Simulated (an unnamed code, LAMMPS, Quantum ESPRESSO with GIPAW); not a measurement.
# Reading the 17O spectrum of a model phosphate glass

The model is a phosphate glass of 46 atoms, P8Li12O26, relaxed by DFT. Its 17O parameters were calculated by GIPAW (PBE, shifts against liquid water), field gradients by PAW.

Simulated spectrum: 17O fast MAS, 20 T (115.5 MHz), central transition to second order, lines broadened by 8 ppm; rigid lattice, with dipolar and J couplings and satellite transitions left out.

```json
{"δ (ppm)": "143.2", "intensity": "0.00"}
{"δ (ppm)": "137.7", "intensity": "0.00"}
{"δ (ppm)": "132.2", "intensity": "0.00"}
{"δ (ppm)": "126.7", "intensity": "0.00"}
{"δ (ppm)": "121.1", "intensity": "0.00"}
{"δ (ppm)": "115.6", "intensity": "0.00"}
{"δ (ppm)": "110.1", "intensity": "0.01"}
{"δ (ppm)": "104.6", "intensity": "0.03"}
{"δ (ppm)": "99.1", "intensity": "0.05"}
{"δ (ppm)": "93.6", "intensity": "0.11"}
{"δ (ppm)": "88.0", "intensity": "0.22"}
{"δ (ppm)": "82.5", "intensity": "0.41"}
{"δ (ppm)": "77.0", "intensity": "0.73"}
{"δ (ppm)": "71.5", "intensity": "0.99"}
{"δ (ppm)": "70.1", "intensity": "1.00"}
{"δ (ppm)": "66.0", "intensity": "0.93"}
{"δ (ppm)": "60.4", "intensity": "0.79"}
{"δ (ppm)": "54.9", "intensity": "0.56"}
{"δ (ppm)": "49.4", "intensity": "0.30"}
{"δ (ppm)": "43.9", "intensity": "0.17"}
{"δ (ppm)": "38.4", "intensity": "0.11"}
{"δ (ppm)": "32.8", "intensity": "0.06"}
{"δ (ppm)": "27.3", "intensity": "0.03"}
{"δ (ppm)": "21.8", "intensity": "0.02"}
{"δ (ppm)": "16.3", "intensity": "0.01"}
{"δ (ppm)": "10.8", "intensity": "0.01"}
{"δ (ppm)": "5.2", "intensity": "0.01"}
{"δ (ppm)": "-0.3", "intensity": "0.01"}
{"δ (ppm)": "-5.8", "intensity": "0.00"}
{"δ (ppm)": "-11.3", "intensity": "0.00"}
{"δ (ppm)": "-16.8", "intensity": "0.00"}
{"δ (ppm)": "-22.3", "intensity": "0.00"}
{"δ (ppm)": "-27.9", "intensity": "0.00"}
{"δ (ppm)": "-33.4", "intensity": "0.00"}
{"δ (ppm)": "-38.9", "intensity": "0.00"}
{"δ (ppm)": "-44.4", "intensity": "0.00"}
{"δ (ppm)": "-49.5", "intensity": "0.00"}
```

Well-separated maxima, weaker and overlapping ones left out (ppm: height): 70.1: 1.00.

| line | δ_iso (ppm) | \|C_Q\| (MHz) | η_Q |
| --- | --- | --- | --- |
| 1 | 114.1 | 9.27 | 0.26 |
| 2 | 112.2 | 9.39 | 0.26 |
| 3 | 105.9 | 9.57 | 0.25 |
| 4 | 105.7 | 9.68 | 0.13 |
| 5 | 105.2 | 9.96 | 0.12 |
| 6 | 103.5 | 10.16 | 0.08 |
| 7 | 90.9 | 5.56 | 0.21 |
| 8 | 90.5 | 5.57 | 0.17 |
| 9 | 86.8 | 5.19 | 0.18 |
| 10 | 85.4 | 5.95 | 0.28 |
| 11 | 84.8 | 5.56 | 0.19 |
| 12 | 84.3 | 5.98 | 0.27 |
| 13 | 83.8 | 5.63 | 0.23 |
| 14 | 82.9 | 5.53 | 0.16 |
| 15 | 81.8 | 5.62 | 0.38 |
| 16 | 81.8 | 5.99 | 0.17 |
| 17 | 81.6 | 5.55 | 0.30 |
| 18 | 81.5 | 5.98 | 0.19 |
| 19 | 79.9 | 5.61 | 0.19 |
| 20 | 79.4 | 5.71 | 0.27 |
| 21 | 79.2 | 5.87 | 0.10 |
| 22 | 79.0 | 5.85 | 0.09 |
| 23 | 77.3 | 5.97 | 0.24 |
| 24 | 76.9 | 5.98 | 0.20 |
| 25 | 75.6 | 5.75 | 0.09 |
| 26 | 75.0 | 5.85 | 0.23 |

**Question.** What surrounds the O atoms behind each line?

In the model: bridging P-O-P: lines 1, 2, 3, 4, 5, 6; non-bridging P-O: lines 7, 8, 9, 10, 11, 12, 13, 14, 15, 16, 17, 18, 19, 20, 21, 22, 23, 24, 25, 26. The classes stand apart in shift or in quadrupolar coupling.

```
atom      surroundings    further  mean bond (Å)  bridge angle (°)  δ_iso (ppm)
 O35    bridging P-O-P          -          1.620               143        114.1
 O29    bridging P-O-P          -          1.627               140        112.2
 O23    bridging P-O-P          -          1.614               147        105.9
 O24    bridging P-O-P          -          1.609               150        105.7
 O21    bridging P-O-P          -          1.606               159        105.2
 O36    bridging P-O-P          -          1.605               161        103.5
 O43  non-bridging P-O  near 2 Li          1.539                 -         90.9
 O30  non-bridging P-O  near 2 Li          1.516                 -         90.5
 O42  non-bridging P-O  near 1 Li          1.492                 -         86.8
 O31  non-bridging P-O  near 2 Li          1.500                 -         85.4
 O44  non-bridging P-O  near 3 Li          1.541                 -         84.8
 O25  non-bridging P-O  near 2 Li          1.513                 -         84.3
 O26  non-bridging P-O  near 3 Li          1.540                 -         83.8
 O32  non-bridging P-O  near 3 Li          1.555                 -         82.9
 O46  non-bridging P-O  near 2 Li          1.509                 -         81.8
 O34  non-bridging P-O  near 2 Li          1.498                 -         81.8
 O22  non-bridging P-O  near 3 Li          1.544                 -         81.6
 O27  non-bridging P-O  near 2 Li          1.515                 -         81.5
 O39  non-bridging P-O  near 3 Li          1.535                 -         79.9
 O28  non-bridging P-O  near 2 Li          1.528                 -         79.4
 O40  non-bridging P-O  near 3 Li          1.561                 -         79.2
 O37  non-bridging P-O  near 2 Li          1.505                 -         79.0
 O38  non-bridging P-O  near 2 Li          1.514                 -         77.3
 O41  non-bridging P-O  near 2 Li          1.525                 -         76.9
 O33  non-bridging P-O  near 3 Li          1.553                 -         75.6
 O45  non-bridging P-O  near 2 Li          1.505                 -         75.0
```

Non-bridging oxygens have smaller couplings than bridging ones (mean P_Q 5.8 against 9.7 MHz), as their bonds to the modifiers are more ionic. The shares of structural units belong to this one small cell, cooled at 50 K/ps, and are not those of a real glass. In tests on four oxide crystals this set-up gave field gradients 4 to 9 % above those of a second PAW code at oxygen, and 6 % below at Al in corundum. The response used a single k-point, (¼, ¼, ¼). In tests on three oxide cells of about 25 atoms that left errors of 1 to 3.5 ppm on Si and Al, under 1 ppm on B, Li and H and 5 to 12 ppm on O (r.m.s., against a shifted 2×2×2 mesh); other nuclei were not tested. Spans missed by up to 10 ppm on Si and Al and by tens of ppm on O, so none are given for anions. The reference line of 17O has a scatter of 5.0 ppm.

Wall times in the study that this comes from, which may hold more runs than are used here (PBE, Li6P4O13, 46 atoms), on shared hosts:

| program | run | k-mesh | cutoff | hardware | wall time |
| --- | --- | --- | --- | --- | --- |
| unnamed code | SCF and fields at the nuclei | 2×2×2 | 420 eV | 4 threads of Arm Neoverse V1 | 28 s |

Each time is that of one step. Some steps read the files of earlier runs, which need not all be listed here.

[Logs are printed without paths, hosts, clocks, repeated set-up lines and the standing remarks that a program may print on its own settings, such as how far it seeks lower states.]

[Hosts, paths, dates, database ids (printed as entryN), source tags and the programs' standing remarks are cut or masked in the printed files.]

[Where a shifted k mesh is named, it is that of the shielding runs; field gradients and relaxations by the unnamed code can have run on the unshifted mesh.]

[This study's Quantum ESPRESSO runs used a patched development version (8.0dev).]
